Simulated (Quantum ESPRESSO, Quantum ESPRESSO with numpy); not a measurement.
Records of electronic-structure calculations.

```json
{"subject": "Band extrema and thermoelectric coefficients of AlGaN2 ([0001] superlattice of 4 + 4 bilayers, cell built by hand)", "lattice_ang": [[3.1479, 0.0, 0.0], [-1.5739, 2.7261, 0.0], [0.0, 0.0, 20.3597]], "atoms": [["Ga", 0.3333, 0.6667, 0.9952], ["Ga", 0.6667, 0.3333, 0.1231], ["Ga", 0.3333, 0.6667, 0.2511], ["Ga", 0.6667, 0.3333, 0.3792], ["Al", 0.3333, 0.6667, 0.504], ["Al", 0.6667, 0.3333, 0.6259], ["Al", 0.3333, 0.6667, 0.7479], ["Al", 0.6667, 0.3333, 0.8697], ["N", 0.3333, 0.6667, 0.0914], ["N", 0.6667, 0.3333, 0.2193], ["N", 0.3333, 0.6667, 0.3473], ["N", 0.6667, 0.3333, 0.4757], ["N", 0.3333, 0.6667, 0.5972], ["N", 0.6667, 0.3333, 0.7191], ["N", 0.3333, 0.6667, 0.8411], ["N", 0.6667, 0.3333, 0.9629]], "method": "DFT PBEsol, scalar-relativistic, plane waves, GBRV ultrasoft pseudopotentials", "program": "Quantum ESPRESSO 7.5 and Quantum ESPRESSO with numpy post-processing", "settings_of_one_run": "cutoff 45 Ry, 9×9×1 k-mesh, fixed occupations, SCF threshold 1.00e-11 Ry", "cost": "6 runs, 36 min in all on 4 MPI ranks of Arm Neoverse V1, shared host (the runs of this entry)", "notes": "The structure was built from a prototype and need not be the compound’s stable phase. Semilocal functionals usually give gaps that are too small, and light masses that are too light along with them. Spin–orbit coupling is left out, which can shift and split bands of the heavier elements. The cell was built by hand with ideal stacking and relaxed free-standing, without a substrate.", "results": {"gap": "2.419 eV, direct", "valence_band_maximum": "Γ", "conduction_band_minimum": "Γ", "electron_masses_m": "0.242, 0.242, 0.346", "hole_masses_along_100_from_the_top_branch_down_m": "1.81, 0.262", "hole_masses_along_001_from_the_top_branch_down_m": "", "seebeck_coefficient_at_300_k_p_type_1e19_cm_minus3_x_y_z": "376, 376, 408 µV/K"}}
```

[Launcher and loader lines and one remark on files are left out of these logs.]

[Logs are printed without paths, hosts, clocks, repeated set-up lines and the standing remarks that a program may print on its own settings, such as how far it seeks lower states.]

[Hosts, paths, dates, database ids (printed as entryN), source tags and the programs' standing remarks are cut or masked in the printed files.]
